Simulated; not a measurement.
# The valence band of FeC2S2N2 as photoemission sees it, part 2 of 3

What would valence photoemission of FeC2S2N2 look like, and what sets its shape?

DFT, PBE, plane-wave PAW, default files, scalar-relativistic (the session's first sound run).

So far. Step 2 (The base run): At the Fermi level the DOS is 2.29 states/eV a cell, and on the broadened curves Fe 3d holds 86 % of the total there.

### Step 3. With a Hubbard U

This step: DFT, PBE+U, plane-wave PAW, default files, scalar-relativistic.

Semilocal functionals spread d and f electrons too much; a Hubbard U localises them.

The input, input.yaml:

```yaml
crystal:
  lattice:
    - [5.315, -1.871, 0.0]
    - [5.315, 1.871, 0.0]
    - [-1.6003469016, 0.0, 5.9567704165]
  atoms:
    - { symbol: Fe, position: [0.0, 0.0, 0.0], spin: 3.0 }
    - { symbol: S, position: [0.3897, 0.3897, 0.7332] }
    - { symbol: S, position: [0.6103, 0.6103, 0.2668] }
    - { symbol: "N", position: [0.14037, 0.14037, 0.82342] }
    - { symbol: "N", position: [0.85963, 0.85963, 0.17658] }
    - { symbol: C, position: [0.24139, 0.24139, 0.778] }
    - { symbol: C, position: [0.75861, 0.75861, 0.222] }
magnetization:
  spin_polarized: true
kpoints:
  mp_grid: { grid: [8, 8, 4] }
  band_path:
    path:
      - [[0.0, 0.0, 0.0], [-0.283216, 0.283216, 0.0]]
      - [[-0.716784, -0.283216, 0.0], [-0.5, -0.5, 0.0], [0.0, 0.0, 0.0], [-0.5, -0.5, 0.5], [-0.731637, -0.268363, 0.5]]
      - [[-0.268363, 0.268363, 0.5], [0.0, 0.0, 0.5], [0.0, 0.0, 0.0]]
      - [[-0.5, 0.0, 0.5], [0.0, 0.0, 0.0], [-0.5, 0.0, 0.0]]
    npoints: 10
scf:
  occupations: { method: fermi_dirac, width: 0.02 }
  n_extra_bands: 18
hamiltonian:
  xc: pbe
  pseudopotentials: { kind: paw }
  hubbard: [{ species: Fe, l: d, u_eff: 5.3 }]
output:
  forces: true
  stress: true
  dos:
    projected: true
    de: 0.05
    e_range: [-30, 12]
    nscf_kmesh: { grid: [12, 12, 8] }
  fatbands: true
```

Run with:

```sh
> dft run input.yaml --threads 2 --pin off --max-ram 4096MiB --backend cpu --events-out ev --progress --plain --runs-dir out
```

It took 3.1 min on 2 threads of Arm Neoverse V2, shared host; peak memory 2.7 GiB; 6.1 min of CPU time.

This step gave:

```yaml
free_energy: -7551.4983 eV
fermi_energy: 5.028 eV
magnetization: 4 μB
absolute_magnetization: 4.030 μB
site_moments: 3.360, 0.02519, 0.02519, 0.01718, 0.01718, 0.003279, 0.003279 μB
pressure: 1.747 GPa
gap_on_the_k_mesh: 2.556 eV
zero_of_energy: valence-band maximum
share_of_occupied_states_in_no_projected_shell: 0.0087 of the occupied states in the window
gap_on_the_path: 2.556 eV
least_direct_gap_on_the_path: 2.556 eV
valence_top_on_path: 0 eV
```

The electronic bands at the labelled points (eV, zero at the valence-band maximum; # counts the bands kept):

```csv
point,up #14,up #15,up #16,up #17,down #10,down #11,down #12,down #13
Γ,-1.53,-1.37,-0.60,-0.17,-1.71,-1.42,-1.25,-0.95
halfway,-1.75,-1.73,-0.65,-0.47,-2.19,-1.72,-1.35,-1.05
C,-2.00,-1.97,-0.96,-0.34,-2.07,-2.03,-1.45,-0.84
jump to C2,-2.00,-1.97,-0.96,-0.34,-2.07,-2.03,-1.45,-0.84
halfway,-1.73,-0.96,-0.75,-0.63,-2.36,-1.22,-1.19,-0.66
Y2,-1.27,-0.83,-0.58,0.00,-2.12,-0.87,-0.76,-0.49
halfway,-1.25,-1.00,-0.69,-0.13,-2.07,-1.26,-0.94,-0.64
Γ,-1.53,-1.37,-0.60,-0.17,-1.71,-1.42,-1.25,-0.95
halfway,-1.36,-1.02,-0.68,-0.14,-1.94,-1.22,-0.97,-0.67
M2,-1.19,-0.98,-0.59,-0.04,-2.05,-0.90,-0.81,-0.50
halfway,-1.46,-1.02,-0.72,-0.60,-1.98,-1.37,-1.29,-0.80
D,-2.00,-1.70,-0.93,-0.44,-2.31,-1.71,-1.48,-1.05
jump to D2,-2.00,-1.70,-0.93,-0.44,-2.31,-1.71,-1.48,-1.05
halfway,-1.96,-1.85,-0.64,-0.62,-2.21,-1.73,-1.29,-1.18
A,-1.50,-1.37,-0.58,-0.16,-1.97,-1.40,-1.25,-1.02
halfway,-1.52,-1.39,-0.57,-0.17,-1.81,-1.41,-1.27,-0.98
Γ,-1.53,-1.37,-0.60,-0.17,-1.71,-1.42,-1.25,-0.95
jump to L2,-2.71,-1.42,-1.02,-0.41,-2.57,-1.66,-1.32,-1.16
halfway,-1.96,-1.38,-0.71,-0.48,-2.07,-1.70,-1.31,-1.03
Γ,-1.53,-1.37,-0.60,-0.17,-1.71,-1.42,-1.25,-0.95
halfway,-1.98,-1.38,-0.70,-0.47,-2.05,-1.75,-1.36,-0.98
V2,-2.46,-1.68,-1.04,-0.32,-2.33,-1.77,-1.57,-0.93
```

Of the projections kept (Fe s, Fe d, S s, S p, N s, N p, C s, C p, not projected), the largest for each band there; the rest of the weight can lie on other orbitals:

```csv
point,up #14,up #15,up #16,up #17,down #10,down #11,down #12,down #13
Γ,S p 0.74,S p 0.77,S p 0.51,S p 0.71,S p 0.59,S p 0.75,S p 0.77,Fe d 0.41
C,S p 0.53,S p 0.63,S p 0.45,S p 0.71,S p 0.69,S p 0.43,Fe d 0.44,S p 0.64
C2,S p 0.53,S p 0.63,S p 0.45,S p 0.71,S p 0.69,S p 0.43,Fe d 0.44,S p 0.64
Y2,S p 0.45,S p 0.71,S p 0.74,S p 0.71,Fe d 0.77,S p 0.45,S p 0.71,S p 0.75
Γ,S p 0.74,S p 0.77,S p 0.51,S p 0.71,S p 0.59,S p 0.75,S p 0.77,Fe d 0.41
M2,S p 0.40,S p 0.84,S p 0.77,S p 0.67,N p 0.45,S p 0.85,S p 0.43,S p 0.78
```

At this level the gap is 2.56 eV on the path.

### Step 4. With PBEsol

This step: DFT, PBEsol, plane-wave PAW, default files, scalar-relativistic.

The run is repeated with PBEsol on the same cell, to see how much the levels hang on the functional.

Edit input.yaml of step 3 so:

```diff
@@ -28,5 +28,4 @@
 hamiltonian:
-  xc: pbe
+  xc: pbesol
   pseudopotentials: { kind: paw }
-  hubbard: [{ species: Fe, l: d, u_eff: 5.3 }]
 output:
```

Elapsed: 82 s, on 2 threads; peak memory 1.4 GiB.

Numbers from this step:

```yaml
free_energy: -7467.0740 eV
energy_at_zero_smearing: -7467.0718 eV
smearing_term_ts: 0.004435 eV
fermi_energy: 4.492 eV
magnetization: 4.000 μB
absolute_magnetization: 4.048 μB
site_moments: 3.203, 0.05398, 0.05398, 0.03571, 0.03571, 0.001608, 0.001608 μB
pressure: -3.688 GPa
zero_of_energy: Fermi level
share_of_occupied_states_in_no_projected_shell: 0.0091 of the occupied states in the window
dos_at_the_fermi_level: 2.775 states/eV/cell
```

Electronic bands along the path, in eV, zero at the Fermi level; # counts the bands kept:

```csv
point,up #14,up #15,up #16,up #17,down #13,down #14,down #15,down #16
Γ,-2.43,-2.29,-0.59,-0.53,-0.15,0.23,0.27,1.34
halfway,-2.23,-2.10,-0.85,-0.59,0.15,0.21,0.32,1.29
C,-2.49,-2.37,-0.91,-0.86,-0.13,0.07,0.52,1.29
jump to C2,-2.49,-2.37,-0.91,-0.86,-0.13,0.07,0.52,1.29
halfway,-2.03,-1.71,-1.15,-0.92,-0.21,-0.09,0.47,1.08
Y2,-1.78,-1.48,-1.07,-0.46,-0.33,-0.17,0.22,1.50
halfway,-1.84,-1.72,-0.82,-0.57,-0.20,0.21,0.35,1.26
Γ,-2.43,-2.29,-0.59,-0.53,-0.15,0.23,0.27,1.34
halfway,-1.99,-1.75,-0.86,-0.60,-0.20,0.19,0.34,1.23
M2,-1.90,-1.48,-1.16,-0.51,-0.31,-0.18,0.36,1.43
halfway,-1.91,-1.82,-0.98,-0.82,-0.21,-0.07,0.57,1.28
D,-2.38,-2.31,-0.88,-0.85,-0.18,0.12,0.51,1.34
jump to D2,-2.38,-2.31,-0.88,-0.85,-0.18,0.12,0.51,1.34
halfway,-2.32,-2.26,-1.06,-0.62,0.09,0.23,0.32,1.04
A,-2.40,-2.30,-0.50,-0.49,-0.15,0.24,0.33,1.40
halfway,-2.41,-2.30,-0.53,-0.52,-0.15,0.24,0.31,1.37
Γ,-2.43,-2.29,-0.59,-0.53,-0.15,0.23,0.27,1.34
jump to L2,-2.62,-2.34,-0.95,-0.72,-0.35,0.19,0.48,1.42
halfway,-2.48,-1.91,-0.96,-0.58,0.04,0.24,0.33,1.19
Γ,-2.43,-2.29,-0.59,-0.53,-0.15,0.23,0.27,1.34
halfway,-2.46,-1.88,-0.93,-0.59,0.08,0.26,0.30,1.24
V2,-2.59,-2.54,-1.06,-0.60,-0.23,0.20,0.48,1.38
```

Of the projections kept (Fe s, Fe d, S s, S p, N s, N p, C s, C p, not projected), the largest for each band there; the rest of the weight can lie on other orbitals:

```csv
point,up #14,up #15,up #16,up #17,down #13,down #14,down #15,down #16
Γ,S p 0.75,S p 0.77,Fe d 0.45,S p 0.55,Fe d 0.90,Fe d 0.94,Fe d 0.88,Fe d 0.64
C,Fe d 0.39,Fe d 0.60,Fe d 0.44,S p 0.54,Fe d 0.82,Fe d 0.86,Fe d 0.93,Fe d 0.72
C2,Fe d 0.39,Fe d 0.60,Fe d 0.44,S p 0.54,Fe d 0.82,Fe d 0.86,Fe d 0.93,Fe d 0.72
Y2,S p 0.71,S p 0.75,Fe d 0.52,S p 0.59,Fe d 0.88,Fe d 0.87,Fe d 0.85,Fe d 0.66
Γ,S p 0.75,S p 0.77,Fe d 0.45,S p 0.55,Fe d 0.90,Fe d 0.94,Fe d 0.88,Fe d 0.64
M2,S p 0.85,S p 0.78,Fe d 0.49,S p 0.56,Fe d 0.90,Fe d 0.87,Fe d 0.83,Fe d 0.66
```

Simulated valence spectra by photon energy, shown to 13 eV, since a deeper line would dwarf them at some energies; the 100 % can be that line's tail at the edge; this run's widths, added to any smearing of the DOS itself: Gaussian 0.2 eV, Lorentzian 0.1 eV plus 0.05 an eV of depth. Table of intensity by binding energy, zero at the Fermi level; values in % of the maximum within 13 eV:

```csv
binding energy (eV),60 eV,150 eV,1486.7 eV,5414.7 eV
-1.0,1.48,1.35,1.63,0.813
-0.5,2.82,2.77,2.89,1.16
0.0,40.9,46.3,36.2,8.00
0.5,35.5,36.5,38.5,12.1
1.0,44.0,43.4,49.2,16.9
1.5,17.6,15.9,21.3,7.21
2.0,51.7,47.3,59.3,18.8
2.5,82.3,80.4,83.8,25.9
3.0,99.2,98.0,96.4,33.2
3.5,71.0,65.0,66.4,25.2
4.0,67.9,56.4,52.5,19.0
4.5,64.1,31.5,34.8,17.0
5.0,61.3,31.4,39.4,20.9
5.5,73.1,35.5,54.3,36.0
6.0,75.3,36.8,61.5,43.7
6.5,51.9,28.2,60.6,51.8
7.0,31.4,20.3,55.9,53.3
7.5,32.6,22.6,75.2,75.0
8.0,41.1,28.2,93.5,93.6
8.5,22.1,14.5,46.6,47.1
9.0,8.63,5.64,17.8,18.0
9.5,3.79,2.49,7.86,7.95
10.0,2.46,1.62,5.35,5.51
10.5,1.92,1.27,4.54,4.82
11.0,1.68,1.12,4.43,4.88
11.5,1.62,1.09,4.84,5.53
12.0,1.71,1.16,5.84,6.90
12.5,2.01,1.38,7.80,9.48
```

Spectra as before, but with a recipe of its own (widths, and in some runs the light), which changes peak heights and what is resolved: Gaussian 0.2 eV, Lorentzian 0.1 eV plus 0.05 times the binding energy, linear light, analyser at 0°, Fermi edge at 300 K; some photon energies differ too.

Side by side:

```csv
quantity,this run,base run,difference
DOS at the Fermi level (states/eV/cell),2.7745,2.2907,0.484
```

### Step 5. With LDA

This step: DFT, LDA, plane-wave PAW, default files, scalar-relativistic.

The run is repeated with LDA on the same cell, to see how much the levels hang on the functional.

Edit input.yaml of step 4 so:

```diff
@@ -28,3 +28,3 @@
 hamiltonian:
-  xc: pbesol
+  xc: lda
   pseudopotentials: { kind: paw }
```

It took 91 s on 2 threads; peak memory 1.4 GiB.

This step gave:

```yaml
free_energy: -7390.1817 eV
energy_at_zero_smearing: -7390.1789 eV
smearing_term_ts: 0.005493 eV
fermi_energy: 4.226 eV
absolute_magnetization: 4.026 μB
site_moments: 3.167, 0.05670, 0.05670, 0.03694, 0.03694, 0.002483, 0.002483 μB
pressure: -6.710 GPa
dos_at_the_fermi_level: 3.564 states/eV/cell
```

Electronic bands along the path, in eV, zero at the Fermi level; # counts the bands kept:

```csv
point,up #14,up #15,up #16,up #17,down #13,down #14,down #15,down #16
Γ,-2.35,-2.20,-0.46,-0.42,-0.16,0.16,0.23,1.33
halfway,-2.11,-2.06,-0.73,-0.45,0.07,0.18,0.31,1.26
C,-2.34,-2.34,-0.76,-0.75,-0.08,0.01,0.40,1.23
jump to C2,-2.34,-2.34,-0.76,-0.75,-0.08,0.01,0.40,1.23
halfway,-1.92,-1.63,-1.04,-0.78,-0.16,-0.14,0.39,1.02
Y2,-1.71,-1.39,-0.92,-0.33,-0.33,-0.12,0.12,1.45
halfway,-1.74,-1.65,-0.69,-0.46,-0.19,0.24,0.24,1.23
Γ,-2.35,-2.20,-0.46,-0.42,-0.16,0.16,0.23,1.33
halfway,-1.89,-1.68,-0.73,-0.49,-0.18,0.22,0.23,1.19
M2,-1.84,-1.40,-1.02,-0.40,-0.31,-0.13,0.28,1.38
halfway,-1.78,-1.75,-0.86,-0.68,-0.16,-0.10,0.48,1.22
D,-2.33,-2.17,-0.76,-0.70,-0.14,0.06,0.39,1.29
jump to D2,-2.33,-2.17,-0.76,-0.70,-0.14,0.06,0.39,1.29
halfway,-2.22,-2.19,-0.96,-0.48,0.10,0.11,0.30,1.01
A,-2.33,-2.23,-0.40,-0.35,-0.15,0.21,0.24,1.40
halfway,-2.33,-2.22,-0.41,-0.39,-0.15,0.19,0.23,1.37
Γ,-2.35,-2.20,-0.46,-0.42,-0.16,0.16,0.23,1.33
jump to L2,-2.59,-2.26,-0.81,-0.60,-0.33,0.14,0.37,1.37
halfway,-2.39,-1.82,-0.85,-0.44,0.02,0.18,0.30,1.16
Γ,-2.35,-2.20,-0.46,-0.42,-0.16,0.16,0.23,1.33
halfway,-2.35,-1.80,-0.81,-0.45,0.07,0.18,0.29,1.20
V2,-2.52,-2.50,-0.93,-0.47,-0.21,0.15,0.37,1.31
```

Of the projections kept (Fe s, Fe d, S s, S p, N s, N p, C s, C p, not projected), the largest for each band there; the rest of the weight can lie on other orbitals:

```csv
point,up #14,up #15,up #16,up #17,down #13,down #14,down #15,down #16
Γ,S p 0.75,S p 0.78,Fe d 0.46,S p 0.55,Fe d 0.90,Fe d 0.89,Fe d 0.93,Fe d 0.64
C,Fe d 0.46,Fe d 0.57,Fe d 0.45,S p 0.53,Fe d 0.81,Fe d 0.85,Fe d 0.95,Fe d 0.70
C2,Fe d 0.46,Fe d 0.57,Fe d 0.45,S p 0.53,Fe d 0.81,Fe d 0.85,Fe d 0.95,Fe d 0.70
Y2,S p 0.71,S p 0.75,Fe d 0.53,S p 0.58,Fe d 0.88,Fe d 0.87,Fe d 0.86,Fe d 0.64
Γ,S p 0.75,S p 0.78,Fe d 0.46,S p 0.55,Fe d 0.90,Fe d 0.89,Fe d 0.93,Fe d 0.64
M2,S p 0.85,S p 0.78,Fe d 0.50,S p 0.55,Fe d 0.90,Fe d 0.86,Fe d 0.83,Fe d 0.64
```

Maxima picked by a test of local sharpness, so broad peaks and shoulders can be missing; peaks within 0.45 eV of a curve's cut are left out. Valence peaks, by row:

```csv
photon energy (eV),binding energy (eV),height (% of the maximum within 13 eV),main shell,its share (%)
100,18.2,46.76,N 2s,54.02
100,14.6,29.61,S 3s,54.9
100,7.75,25.7,Fe 3d,22.6
100,5.75,35.38,N 2p,37.09
100,4.65,26.68,N 2p,32.42
100,3.7,59.02,Fe 3d,81.54
100,2.7,100,Fe 3d,86.95
100,0.6,41.53,Fe 3d,77.7
100,0.15,54.41,Fe 3d,95.92
250,18.2,51.77,N 2s,62.2
250,14.6,38.67,S 3s,71.78
250,7.7,27.53,S 3p,24.84
250,6.6,20.88,Fe 3d,34.16
250,5.75,28.73,Fe 3d,29.79
250,4.7,21.01,Fe 3d,36.76
250,3.7,57.49,Fe 3d,83.51
250,2.7,100,Fe 3d,86.74
250,0.6,42.32,Fe 3d,76.07
250,0.15,54.25,Fe 3d,95.98
1487,18.2,152.8,N 2s,65.61
1487,14.6,240.9,S 3s,90.41
1487,7.7,83.42,S 3s,45.34
1487,6.65,48.32,S 3s,41.58
1487,5.75,49.14,S 3p,31.29
1487,4.7,29.06,S 3p,51.76
1487,3.7,58.88,Fe 3d,65.8
1487,2.7,100,Fe 3d,70.01
1487,0.6,48.82,Fe 3d,53.21
1487,0.15,47.45,Fe 3d,88.57
5415,18.2,146.6,N 2s,63.04
5415,14.6,391.6,S 3s,94.84
5415,7.7,100,S 3s,64.52
5415,6.7,52.61,S 3s,66.84
5415,5.75,38.74,S 3s,37.05
5415,4.7,17.39,S 3p,46.18
5415,2.7,38.95,Fe 3d,41.95
5415,0.65,21.14,S 3p,42.35
```

Spectra as before, but with a recipe of its own (widths, and in some runs the light), which changes peak heights and what is resolved: Gaussian 0.3 eV, Lorentzian 0.1 eV plus 0 times the binding energy, linear light, analyser at 54.7°, Fermi edge at 20 K; some photon energies differ too.

The two runs compared:

```csv
quantity,this run,base run,difference
DOS at the Fermi level (states/eV/cell),3.5643,2.2907,1.27
```

(Continued in part 3 of 3.)

[Logs are printed without paths, hosts, clocks, repeated set-up lines and the standing remarks that a program may print on its own settings, such as how far it seeks lower states.]

[Hosts, paths, dates, database ids (printed as entryN), source tags and the programs' standing remarks are cut or masked in the printed files.]

[Maps of the electrostatic potential energy from the program leave out the sawtooth potential of an applied field or a dipole correction, so their vacuum need not be flat; work functions include it.]

[Peak lists hold at most the 14 tallest peaks of each spectrum; further lines can be left out.]
